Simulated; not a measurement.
**SiC/TaC: a contact from a semiconductor to a metal**

Is SiC/TaC a contact for electrons or for holes? The semiconductor is SiC zinc blende(111), undoped, with its far face capped by hydrogen, and the metal is TaC rock salt(111), in direct contact. After relaxation the nearest pair at the metal is Ta–Si at 3.00 Å, at a slant. The common net has a side of 3.097 Å, which strains the semiconductor by +0.0 % and the metal by -2.2 %, against typed lattice constants near PBE's. The first steps treat the bulk crystals alone.

Main program and level: unnamed code; PBE DFT, plane waves, PAW files, in the first sound run; inputs show where later runs differ.

This is a report of a sequence of runs, with most program output left out.

### Step 1. The structure

Symmetry: F-43m, No. 216, cubic system. The conventional cell has a = 4.380 Å, b = 4.380 Å, c = 4.380 Å, α = 90.00°, β = 90.00°, γ = 90.00°. Nearest to Si lie 4 C at 1.90 Å. C has 4 Si at 1.90 Å nearest. Farther neighbours are not listed.

### Step 2. Layer spacing of the electrode, electrode SiC zinc blende(111)

The electrode is held to the junction's net and relaxed along the normal; its spacing is used for the ideal lead layers.

input.yaml

```yaml
crystal:
  lattice:
    - [3.097, 0.0, 0.0]
    - [-1.5485, 2.6820806755, 0.0]
    - [0.0, 0.0, 7.5866014998]
  atoms:
    - { symbol: Si, position: [0.0, 0.0, 0.0] }
    - { symbol: C, position: [0.0, 0.0, 0.25] }
    - { symbol: Si, position: [0.3333333333, 0.6666666667, 0.3333333333] }
    - { symbol: C, position: [0.3333333333, 0.6666666667, 0.5833333333] }
    - { symbol: Si, position: [0.6666666667, 0.3333333333, 0.6666666667] }
    - { symbol: C, position: [0.6666666667, 0.3333333333, 0.9166666667] }
kpoints:
  mp_grid: { grid: [12, 12, 4] }
scf:
  occupations: { method: fermi_dirac, width: 0.1 }
  max_iter: 150
hamiltonian:
  xc: pbe
relax:
  f_tol: 0.01
  max_steps: 40
  cell: { fix: [a, b, angles] }
```

Command:

```console
$ dft run input.yaml --threads 4 --pin off --max-ram 10240MiB --backend cpu --events-out ev --progress --plain --runs-dir out
```

It took 6.6 s on 4 threads of Arm Neoverse V1, shared host; peak memory 0.43 GiB.

Little changed from the start: no atom moved by 0.005 Å and no cell edge by 0.1 %.

This step gave:

| Item | Value |
| --- | --- |
| free energy | -2661.4807 eV |
| Fermi energy | 10.07 eV |
| pressure | -0.01165 GPa |

### Step 3. The strained electrode, electrode TaC rock salt(111)

System of this step: TaC. It takes space group R-3m (No. 166, trigonal). Conventional cell: a = 3.097 Å, b = 3.097 Å, c = 7.881 Å, α = 90.00°, β = 90.00°, γ = 120.00°. Nearest to Ta lie 6 C at 2.22 Å. C has 6 Ta at 2.22 Å nearest. Farther neighbours are not listed.

input.yaml, the sections that differ from step 2:

```yaml
crystal:
  lattice:
    - [3.097, 0.0, 0.0]
    - [-1.5485, 2.6820806755, 0.0]
    - [0.0, 0.0, 7.8810501371]
  atoms:
    - { symbol: Ta, position: [0.0, 0.0, 0.0] }
    - { symbol: C, position: [0.3333333333, 0.6666666667, 0.1666666667] }
    - { symbol: Ta, position: [0.6666666667, 0.3333333333, 0.3333333333] }
    - { symbol: C, position: [0.0, 0.0, 0.5] }
    - { symbol: Ta, position: [0.3333333333, 0.6666666667, 0.6666666667] }
    - { symbol: C, position: [0.6666666667, 0.3333333333, 0.8333333333] }
# kpoints, scf, hamiltonian, relax: as in step 2
```

Run time: 6.2 s. Hardware: 4 threads; peak memory 0.44 GiB.

Little changed from the start: no atom moved by 0.005 Å and no cell edge by 0.1 %.

Numbers from this step:

```
free energy  : -30553.0665 eV
Fermi energy : 20.31 eV
pressure     : 9.629 GPa
```

### Step 4. Relaxing the interfaces

System of this step: SiC/TaC. The cell holds 18 atoms: 8 C, 6 Si, 3 Ta and 1 H. Cell: a = 3.097 Å, b = 3.097 Å, c = 36.786 Å, α = 90.0°, β = 90.0°, γ = 120.0°. Vacuum lies along c.

The bonds at the contact set its dipole, and with it the barrier heights, so the interface is relaxed first in a short slab. The dipole correction removes the field between the unlike outer faces.

input.yaml

```yaml
crystal:
  lattice:
    - [3.097, 0.0, 0.0]
    - [-1.5485, 2.6820806755, 0.0]
    - [0.0, 0.0, 36.7860789643]
  atoms:
    - { symbol: C, position: [0.0, 0.0, 0.2174735722] }
    - { symbol: Si, position: [0.33333333, 0.66666667, 0.2346598777] }
    - { symbol: C, position: [0.33333333, 0.66666667, 0.2862187943] }
    - { symbol: Si, position: [0.66666667, 0.33333333, 0.3034050998] }
    - { symbol: C, position: [0.66666667, 0.33333333, 0.3549640163] }
    - { symbol: Si, position: [0.0, 0.0, 0.3721503218] }
    - { symbol: C, position: [0.0, 0.0, 0.4243439791] }
    - { symbol: Si, position: [0.33333333, 0.66666667, 0.4415302847] }
    - { symbol: C, position: [0.33333333, 0.66666667, 0.4930892012] }
    - { symbol: Si, position: [0.66666667, 0.33333333, 0.5102755067] }
    - { symbol: C, position: [0.66666667, 0.33333333, 0.5618344232] }
    - { symbol: Si, position: [0.0, 0.0, 0.5790207287] }
    - { symbol: Ta, position: [0.33333333, 0.66666667, 0.6396997506] }
    - { symbol: C, position: [0.66666667, 0.33333333, 0.6754064199] }
    - { symbol: Ta, position: [0.0, 0.0, 0.7111130892] }
    - { symbol: C, position: [0.33333333, 0.66666667, 0.7468197585] }
    - { symbol: Ta, position: [0.66666667, 0.33333333, 0.7825264278] }
    - { symbol: H, position: [0.0, 0.0, 0.187570956] }
kpoints:
  mp_grid: { grid: [8, 8, 1] }
scf:
  occupations: { method: fermi_dirac, width: 0.1 }
  max_iter: 150
hamiltonian:
  xc: pbe
efield:
  axis: 3
  dipole_correction: true
relax:
  f_tol: 0.04
  max_steps: 60
output:
  forces: true
```

Run time: 26 s. Hardware: 4 threads; peak memory 0.8 GiB.

Step by step:

| step | energy less that of the first step (eV) | largest force component (eV/Å) |
| --- | --- | --- |
| 1 | 0.0000 | 1.8678 |
| 2 | -0.2151 | 0.6698 |
| 3 | -0.2605 | 0.2181 |
| 4 | -0.2636 | 0.0731 |
| 5 | -0.2639 | 0.0113 |

The run keeps the 6 symmetry operations that it works with, so distortions that break them were not tested.

The atoms that moved most (Å):

| atom | dx | dy | dz | length |
| --- | --- | --- | --- | --- |
| Ta13 | 0.000 | 0.000 | 0.184 | 0.184 |
| C16 | 0.000 | 0.000 | 0.123 | 0.123 |
| Ta15 | 0.000 | 0.000 | 0.104 | 0.104 |
| C14 | 0.000 | 0.000 | 0.079 | 0.079 |
| Si10 | 0.000 | 0.000 | -0.063 | 0.063 |
| Si8 | 0.000 | 0.000 | -0.061 | 0.061 |
| C7 | 0.000 | 0.000 | -0.060 | 0.060 |
| C9 | 0.000 | 0.000 | -0.060 | 0.060 |

Numbers from this step:

| Item | Value |
| --- | --- |
| free energy | -35638.1086 eV |
| Fermi energy | 6.695 eV |

The largest force component on a free atom ends at 0.011 eV/Å. At one or more of this run's solves the program warned of density in the dipole ramp over its bound, where dipole, forces and levels can be off.

### Step 5. The contact's transmission, atomic planes in the barrier 6, gap between the electrodes 10.06 Å

This step: PBE DFT, plane waves, PAW files; ballistic transmission by layer matching between semi-infinite leads.

System of this step: SiC/TaC. The cell holds 34 atoms: 16 C, 10 Si, 7 Ta and 1 H. Its edges and angles: a = 3.097 Å, b = 3.097 Å, c = 56.638 Å, α = 90.0°, β = 90.0°, γ = 120.0°. Regions: left electrode, 14 atoms (7 C and 7 Si); barrier, 6 atoms (3 C and 3 Si); right electrode, 13 atoms (7 Ta and 6 C). Vacuum lies along c.

The semiconductor is one lead and the metal the other. The lead's open channels mark its band edges against the Fermi level.

input.yaml

```yaml
crystal:
  lattice:
    - [3.097, 0.0, 0.0]
    - [-1.5485, 2.6820806755, 0.0]
    - [0.0, 0.0, 56.6377765284]
  atoms:
    - { symbol: C, position: [0.66666667, 0.33333333, 0.1430140888] }
    - { symbol: Si, position: [0.0, 0.0, 0.1541746493] }
    - { symbol: C, position: [0.0, 0.0, 0.1876604818] }
    - { symbol: Si, position: [0.33333333, 0.66666667, 0.1988210423] }
    - { symbol: C, position: [0.33333333, 0.66666667, 0.2323068748] }
    - { symbol: Si, position: [0.66666667, 0.33333333, 0.2434674354] }
    - { symbol: C, position: [0.66666667, 0.33333333, 0.2769532678] }
    - { symbol: Si, position: [0.0, 0.0, 0.2881138284] }
[... 22 atom lines left out ...]
    - { symbol: Ta, position: [0.66666667, 0.33333333, 0.830064634] }
    - { symbol: C, position: [0.0, 0.0, 0.8532361058] }
    - { symbol: Ta, position: [0.33333333, 0.66666667, 0.8764075776] }
    - { symbol: H, position: [0.66666667, 0.33333333, 0.1235924224] }
kpoints:
  mp_grid: { grid: [12, 12, 1] }
scf:
  occupations: { method: fermi_dirac, width: 0.1 }
  max_iter: 150
hamiltonian:
  xc: pbe
efield:
  axis: 3
  dipole_correction: true
output:
  transmission:
    kmesh: [18, 18]
    e_range: [-2.5, 2.5]
    de: 0.05
    leads: [[5, 7], [26, 28]]
  dos: { projected: true, e_range: [-6, 5], de: 0.05 }
  write_potential: true
  write_density: true
  volumetric_format: npy
  elf: true
```

Elapsed: 3 min, on 4 threads; peak memory 2.3 GiB; 12 min of CPU time.

This step gave:

* free energy: -79924.2036 eV
* Fermi energy: 9.958 eV
* level to which the leads are filled: 0 eV from the Fermi level
* transmission at the Fermi level (a spin, zone mean): 0
* channels of the lower lead: 0
* channels of the upper lead: 1.204
* potential step in the lower lead: 1.9 meV
* potential step in the upper lead: 13.1 meV

One spin. The transmission, zone mean by energy, zero at the Fermi level:

| energy (eV) | transmission, zone mean |
| --- | --- |
| -2.400 | 0.0415 |
| -2.200 | 0.0323 |
| -2.000 | 0.0510 |
| -1.800 | 0.108 |
| -1.600 | 0.158 |
| -1.450 | 0.213 |
| -1.400 | 0.195 |
| -1.200 | 0.151 |
| -1.000 | 0.0556 |
| -0.800 | 0.00704 |
| -0.600 | 0 |
| -0.400 | 0 |
| -0.200 | 0 |
| 0.000 | 0 |
| 0.200 | 0 |
| 0.400 | 0 |
| 0.600 | 0 |
| 0.800 | 0.00127 |
| 1.000 | 0.00266 |
| 1.200 | 0.00540 |
| 1.400 | 0.00613 |
| 1.600 | 0.0148 |
| 1.800 | 0.0278 |
| 2.000 | 0.0654 |
| 2.200 | 0.0714 |
| 2.400 | 0.125 |

One spin. The open channels, zone mean by energy, zero at the Fermi level:

| energy (eV) | lower lead | upper lead |
| --- | --- | --- |
| -2.400 | 1.52 | 0.407 |
| -2.200 | 1.45 | 0.333 |
| -2.000 | 1.32 | 0.333 |
| -1.800 | 1.08 | 0.361 |
| -1.600 | 0.75 | 0.590 |
| -1.400 | 0.583 | 0.664 |
| -1.200 | 0.435 | 0.830 |
| -1.000 | 0.269 | 0.861 |
| -0.800 | 0.0648 | 0.972 |
| -0.600 | 0 | 1.02 |
| -0.400 | 0 | 1.07 |
| -0.200 | 0 | 1.13 |
| 0.000 | 0 | 1.20 |
| 0.200 | 0 | 1.33 |
| 0.400 | 0 | 1.37 |
| 0.600 | 0 | 1.46 |
| 0.800 | 0.0278 | 1.49 |
| 1.000 | 0.0648 | 1.65 |
| 1.200 | 0.120 | 1.78 |
| 1.400 | 0.176 | 1.80 |
| 1.600 | 0.213 | 1.64 |
| 1.800 | 0.306 | 1.88 |
| 2.000 | 0.343 | 2.10 |
| 2.200 | 0.361 | 2.14 |
| 2.400 | 0.509 | 2.27 |

Projected DOS an atom over height of the atomic layer and energy from the Fermi level. Layers: H C Si C Si C Si C Si C Si C Si C Si C Si C Si C Si Ta C Ta C Ta C Ta C Ta C Ta C Ta; projections on atoms miss part of the total, and the computed bands can run out at the top of the range; a column is the mean of 3 neighbouring layers, the last of those left over.

Values in states/eV, 22 rows by 12 columns, each cell a mean:
```
0.26 0.28 0.35 0.30 0.35 0.26 0.36 0.63 0.30 0.37 0.30 0.60
0.26 0.30 0.35 0.31 0.36 0.29 0.30 0.59 0.52 0.82 0.41 0.41
0.19 0.21 0.28 0.23 0.27 0.23 0.27 0.80 0.73 1.13 0.80 1.44
0.15 0.15 0.15 0.14 0.15 0.15 0.20 0.89 0.65 0.96 0.66 0.97
0.08 0.12 0.16 0.14 0.16 0.12 0.13 0.92 0.58 0.95 0.68 1.17
0.03 0.08 0.07 0.06 0.08 0.08 0.11 0.78 0.53 0.79 0.57 1.92
0.02 0.06 0.08 0.07 0.08 0.06 0.09 0.73 0.41 0.59 0.48 1.29
0.01 0.03 0.05 0.04 0.04 0.02 0.04 0.44 0.33 0.54 0.30 0.77
0.00 0.00 0.01 0.00 0.00 0.01 0.05 0.45 0.32 0.46 0.28 0.73
0.00 0.00 0.00 0.00 0.00 0.03 0.20 0.60 0.27 0.39 0.20 0.78
0.00 0.00 0.00 0.00 0.00 0.02 0.12 0.47 0.29 0.34 0.18 1.73
0.06 0.05 0.03 0.05 0.03 0.07 0.08 0.28 0.18 0.26 0.20 1.41
0.17 0.25 0.19 0.31 0.18 0.28 0.23 0.43 0.18 0.19 0.20 0.96
0.24 0.47 0.33 0.48 0.32 0.46 0.38 0.32 0.20 0.21 0.27 0.78
0.33 0.65 0.44 0.61 0.45 0.56 0.45 0.34 0.21 0.17 0.15 0.17
0.33 0.63 0.43 0.61 0.45 0.60 0.44 0.23 0.15 0.12 0.16 0.14
0.35 0.63 0.48 0.60 0.45 0.62 0.41 0.22 0.26 0.24 0.28 0.27
0.31 0.63 0.50 0.60 0.50 0.63 0.44 0.42 0.41 0.45 0.56 0.68
0.32 0.53 0.38 0.48 0.40 0.49 0.42 0.91 0.72 0.66 0.92 0.71
0.30 0.37 0.32 0.40 0.35 0.39 0.38 1.25 1.55 1.52 1.35 0.54
0.38 0.32 0.34 0.39 0.33 0.41 0.37 0.75 1.00 1.04 0.85 0.31
0.35 0.33 0.32 0.37 0.32 0.37 0.30 0.43 0.39 0.34 0.47 0.25
```
Columns: height of the atomic layer (Å) from 7.94 to 49.6 (not evenly spaced); rows upwards: energy from the Fermi level (eV) from -6 to 5.

Electrostatic potential energy in the ca plane at fractional y = 0.333, with atoms of C and Si and Ta and H within 0.2 Å of it. With pseudopotentials it is smooth inside the atoms' cores, unlike the true potential.

Values in eV, 5 rows by 16 columns, each cell a mean:
```
 12  10  10   1 -20   3  -6  10  10   5  -9   4   7   0 -31  -3
 12  12  11 -11 -47 -13 -38  11  12   7 -46   1  10  -7 -53 -13
 12  10  10   1 -21   3  -8  10  10   5 -11   4   7   0 -31  -3
 10   3   7   9   8  11   5   5   5  -6   6  -3  -1   7   2   6
 10   3   7   9   8  11   4   5   5  -6   6  -4  -1   7   3   7
```
Columns run along c (16.0 Å, from fractional 0.44 to 0.72 of the cell; values clipped at the 3rd and 97th percentile), rows up along a (3.1 Å). Atoms in or near the plane, at fractional coordinates: Si at (0.51, 0.67), C at (0.54, 0.67), C at (0.62, 0.67), Ta at (0.69, 0.67).

Valence density in the ca plane at fractional y = 0.333, with atoms of C and Si and Ta and H within 0.2 Å of it. It is the smooth field of the valence electrons, not physical close to the nuclei.

Values in e/Å³, 5 rows by 16 columns, each cell a mean:
```
0.0 0.0 0.0 0.0 0.0 0.0 0.3 0.9 0.7 0.1 0.2 0.1 0.3 0.4 0.5 1.0
0.0 0.0 0.0 0.0 0.0 0.0 0.9 1.7 0.9 0.1 0.1 0.1 0.2 0.2 0.9 1.7
0.0 0.0 0.0 0.0 0.0 0.0 0.3 0.9 0.7 0.1 0.2 0.1 0.3 0.4 0.5 1.1
0.0 0.0 0.0 0.0 0.0 0.0 0.0 0.3 0.3 0.3 0.6 0.3 0.3 0.4 0.2 0.4
0.0 0.0 0.0 0.0 0.0 0.0 0.0 0.2 0.3 0.3 0.6 0.3 0.3 0.4 0.1 0.3
```
Columns run along c (16.0 Å, from fractional 0.01 to 0.29 of the cell), rows up along a (3.1 Å). Atoms in or near the plane, at fractional coordinates: C at (0.14, 0.67), Si at (0.24, 0.67), C at (0.28, 0.67), H at (0.12, 0.67).

ELF in the ca plane at fractional y = 0.333, with atoms of C and Si and Ta and H within 0.2 Å of it. It is the smooth field of the valence electrons, not physical close to the nuclei.

Values in units of 1e-1, 5 rows by 16 columns, each cell a mean:
```
0.0 0.0 0.0 0.0 0.0 1.5 7.5 7.3 7.7 2.8 2.5 2.9 2.3 5.7 4.8 7.1
0.0 0.0 0.0 0.0 0.0 3.4 9.7 8.4 3.8 2.4 0.4 0.7 1.3 2.5 5.9 4.9
0.0 0.0 0.0 0.0 0.0 1.6 7.5 7.3 7.5 2.8 2.4 2.9 2.3 5.6 4.9 7.0
0.0 0.0 0.0 0.0 0.0 0.1 0.9 2.4 5.9 3.5 7.0 6.7 3.9 7.0 2.9 4.0
0.0 0.0 0.0 0.0 0.0 0.1 0.7 2.3 5.8 3.5 7.1 6.8 3.9 7.0 2.8 3.9
```
Columns run along c (16.0 Å, from fractional 0.00 to 0.28 of the cell), rows up along a (3.1 Å). Atoms in or near the plane, at fractional coordinates: C at (0.14, 0.67), Si at (0.24, 0.67), C at (0.28, 0.67), H at (0.12, 0.67).

The semiconductor's channels close between -0.80 and +0.65 eV. In the worse lead the potential repeats within 13 meV, which the program lets pass. At one or more of this run's solves the program warned of density in the dipole ramp over its bound, where dipole, forces and levels can be off.

### Step 6. T(E) from the semiconductor into the metal, atomic planes in the barrier 10, gap between the electrodes 15.12 Å

System of this step: SiC/TaC. The cell holds 38 atoms: 18 C, 12 Si, 7 Ta and 1 H. Cell: a = 3.097 Å, b = 3.097 Å, c = 61.699 Å, α = 90.0°, β = 90.0°, γ = 120.0°. Regions: left electrode, 14 atoms (7 C and 7 Si); barrier, 10 atoms (5 C and 5 Si); right electrode, 13 atoms (7 Ta and 6 C). Vacuum lies along c.

More semiconductor under the metal, by copies of a relaxed pair of planes.

input.yaml

```yaml
crystal:
  lattice:
    - [3.097, 0.0, 0.0]
    - [-1.5485, 2.6820806755, 0.0]
    - [0.0, 0.0, 61.6987357529]
  atoms:
    - { symbol: C, position: [0.66666667, 0.33333333, 0.131283079] }
    - { symbol: Si, position: [0.0, 0.0, 0.1415281728] }
    - { symbol: C, position: [0.0, 0.0, 0.1722672645] }
    - { symbol: Si, position: [0.33333333, 0.66666667, 0.1825123583] }
    - { symbol: C, position: [0.33333333, 0.66666667, 0.21325145] }
    - { symbol: Si, position: [0.66666667, 0.33333333, 0.2234965438] }
    - { symbol: C, position: [0.66666667, 0.33333333, 0.2542356355] }
    - { symbol: Si, position: [0.0, 0.0, 0.2644807293] }
[... 26 atom lines left out ...]
    - { symbol: Ta, position: [0.33333333, 0.66666667, 0.8440039141] }
    - { symbol: C, position: [0.66666667, 0.33333333, 0.8652747007] }
    - { symbol: Ta, position: [0.0, 0.0, 0.8865454873] }
    - { symbol: H, position: [0.66666667, 0.33333333, 0.1134545127] }
kpoints:
  mp_grid: { grid: [12, 12, 1] }
scf:
  occupations: { method: fermi_dirac, width: 0.1 }
  max_iter: 150
hamiltonian:
  xc: pbe
efield:
  axis: 3
  dipole_correction: true
output:
  transmission:
    kmesh: [18, 18]
    e_range: [-2.5, 2.5]
    de: 0.05
    leads: [[5, 7], [30, 32]]
  dos: { projected: true, e_range: [-6, 5], de: 0.05 }
  write_potential: true
  write_density: true
  volumetric_format: npy
```

Run time: 3.2 min. Hardware: 4 threads; peak memory 2.7 GiB; 12 min of CPU time.

This step gave:

| Property | Result |
| --- | --- |
| free energy | -81698.5239 eV |
| Fermi energy | 9.990 eV |
| potential step in the lower lead | 3.8 meV |
| potential step in the upper lead | 13.2 meV |

One spin. The transmission, zone mean by energy, zero at the Fermi level:

energy (eV), transmission, zone mean and a bar:
```
    -2.50      0.052 ########
    -2.35      0.047 #######
    -2.25      0.037 ######
    -2.10      0.033 #####
    -1.95      0.067 ##########
    -1.80      0.098 ###############
    -1.70      0.114 ##################
    -1.55      0.171 ##########################
    -1.50      0.194 ##############################
    -1.40      0.188 #############################
    -1.30      0.172 ###########################
    -1.15      0.129 ####################
    -1.00      0.029 #####
    -0.90      0.012 ##
    -0.75      0.000 
    -0.60      0.000 
    -0.45      0.000 
    -0.35      0.000 
    -0.20      0.000 
    -0.05      0.000 
     0.00      0.000 
     0.05      0.000 
     0.20      0.000 
     0.35      0.000 
     0.45      0.000 
     0.60      0.000 
     0.75      0.001 
     0.90      0.003 
     1.00      0.003 
     1.15      0.005 #
     1.30      0.006 #
     1.40      0.006 #
     1.55      0.014 ##
     1.70      0.024 ####
     1.80      0.028 ####
     1.95      0.058 #########
     2.10      0.060 #########
     2.25      0.093 ##############
     2.35      0.125 ###################
     2.50      0.133 ####################
```

One spin. The open channels, zone mean by energy, zero at the Fermi level:

| energy (eV) | lower lead | upper lead |
| --- | --- | --- |
| -2.400 | 1.56 | 0.407 |
| -2.200 | 1.41 | 0.333 |
| -2.000 | 1.30 | 0.333 |
| -1.800 | 0.972 | 0.361 |
| -1.600 | 0.75 | 0.590 |
| -1.400 | 0.509 | 0.664 |
| -1.200 | 0.361 | 0.830 |
| -1.000 | 0.157 | 0.861 |
| -0.800 | 0 | 0.972 |
| -0.600 | 0 | 1.02 |
| -0.400 | 0 | 1.07 |
| -0.200 | 0 | 1.13 |
| 0.000 | 0 | 1.20 |
| 0.200 | 0 | 1.33 |
| 0.400 | 0 | 1.37 |
| 0.600 | 0.00926 | 1.46 |
| 0.800 | 0.0648 | 1.49 |
| 1.000 | 0.0648 | 1.65 |
| 1.200 | 0.139 | 1.78 |
| 1.400 | 0.176 | 1.80 |
| 1.600 | 0.213 | 1.64 |
| 1.800 | 0.306 | 1.88 |
| 2.000 | 0.343 | 2.10 |
| 2.200 | 0.435 | 2.14 |
| 2.400 | 0.528 | 2.27 |

Projected DOS an atom over height of the atomic layer and energy from the Fermi level. Layers: H C Si C Si C Si C Si C Si C Si C Si C Si C Si C Si C Si C Si Ta C Ta C Ta C Ta C Ta C Ta C Ta; projections on atoms miss part of the total, and the computed bands can run out at the top of the range; a column is the mean of 3 neighbouring layers, the last of those left over.

Ten even steps from '0' (0.00 states/eV) to '9' (1.51 states/eV), each cell a mean:
```
1122222132122
1121212124342
1111111136476
1000001137464
0010101036364
0000000025357
0000000024244
0000000012233
0000000022223
0000000032122
0000000022126
0000000011115
1111111221113
1222231321113
2424242321110
2424233321001
2433333311111
2433343322234
2323232345456
2222222259995
2222222236763
2222222222222
```
Columns: height of the atomic layer (Å) from 7.94 to 54.0 (not evenly spaced); rows upwards: energy from the Fermi level (eV) from -6 to 5.

The semiconductor's channels close between -0.85 and +0.60 eV. In the worse lead the potential repeats within 13 meV, which the program lets pass. At one or more of this run's solves the program warned of density in the dipole ramp over its bound, where dipole, forces and levels can be off.

(Part 1 of 2 ends here.)

[Logs are printed without paths, hosts, clocks, repeated set-up lines and the standing remarks that a program may print on its own settings, such as how far it seeks lower states.]

[Hosts, paths, dates, database ids (printed as entryN), source tags and the programs' standing remarks are cut or masked in the printed files.]
